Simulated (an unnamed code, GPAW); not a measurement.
## CN in line between two Ga chains: current against bias, fitted and tested on a withheld row

System: CN in line between two Ga chains, 12 Ga, 1 C and 1 N in the cell. Cell as run: a = 9.000, b = 9.000, c = 32.903 Å, angles 90.0, 90.0, 90.0°, 14 atoms.

Method: unnamed-code plane waves; relaxation of the junction with the lead ends held; GPAW LCAO, PAW setups; Landauer transmission from Green's functions with principal layers (ASE), zero bias (GPAW 26.7.0). Settings shared by all rows: DZP basis, PBE, grid spacing 0.18 Å, smearing width 0.1 eV, energies (-2, 2, 0.025) eV, broadening 0.0001 eV, 1×1×3 SCF mesh, 15 k-points along the leads, period 7.65 Å, temperature 300 K. The run had no spin polarisation, so a magnetic state, which chains and small molecules with open shells often have, wasn't tested. The currents use the zero-bias T(E) throughout, which holds only while the bias is small against the distance to the nearest feature.

Current through one cell, from the zero-bias transmission. not self-consistent under bias; the bias window is split evenly.

Results; the value marked ? is withheld:

```tsv
bias (V)	current (μA)
0.1	4.24
0.2	8.37
0.5	19.26
1	?
1.5	52.32
2	71.94
```

Q: Fit the rows given and predict the current at bias = 1 V.

**Law.** With a transmission fixed at zero bias and a window split evenly, the current is odd in the bias: the first term is the conductance and the next ones follow the change of the transmission across the window. In symbols, I = c1 V + c3 V³ + c5 V⁵, with current in μA.

**Fit.** Least squares on 5 rows gives c1 = 39.9481, c3 = -3.8824 and c5 = 0.72209.

```tsv
bias (V)	computed	fit	computed − fit
0.1	4.24	3.991	0.249
0.2	8.37	7.959	0.411
0.5	19.26	19.511	-0.251
1.5	52.32	52.302	0.018
2	71.94	71.944	-0.004
```

In this fit the linear term is a conductance of 0.516 G₀ (G₀ = 77.48 μS).

**Prediction.** At bias = 1 V the law predicts 36.788 μA. The computed value is 34.61 μA, 2.178 below the prediction (5.9 % of it). The row lies between fitted rows, so this is an interpolation. The miss is 9 times the rms residual of the fit, 0.243.

So the prediction fails: the law follows the fitted rows but not this one.

Measured cost: 2.3 min on 1 thread of Intel Xeon Platinum 8559C (Emerald Rapids), shared host (GPAW, transmission, PBE, LCAO, Ga12CN, 14 atoms, k-mesh 1×1×3, basis dzp, transverse mesh 1×1).

[Logs are printed without paths, hosts, clocks, repeated set-up lines and the standing remarks that a program may print on its own settings, such as how far it seeks lower states.]

[Hosts, paths, dates, database ids (printed as entryN), source tags and the programs' standing remarks are cut or masked in the printed files.]
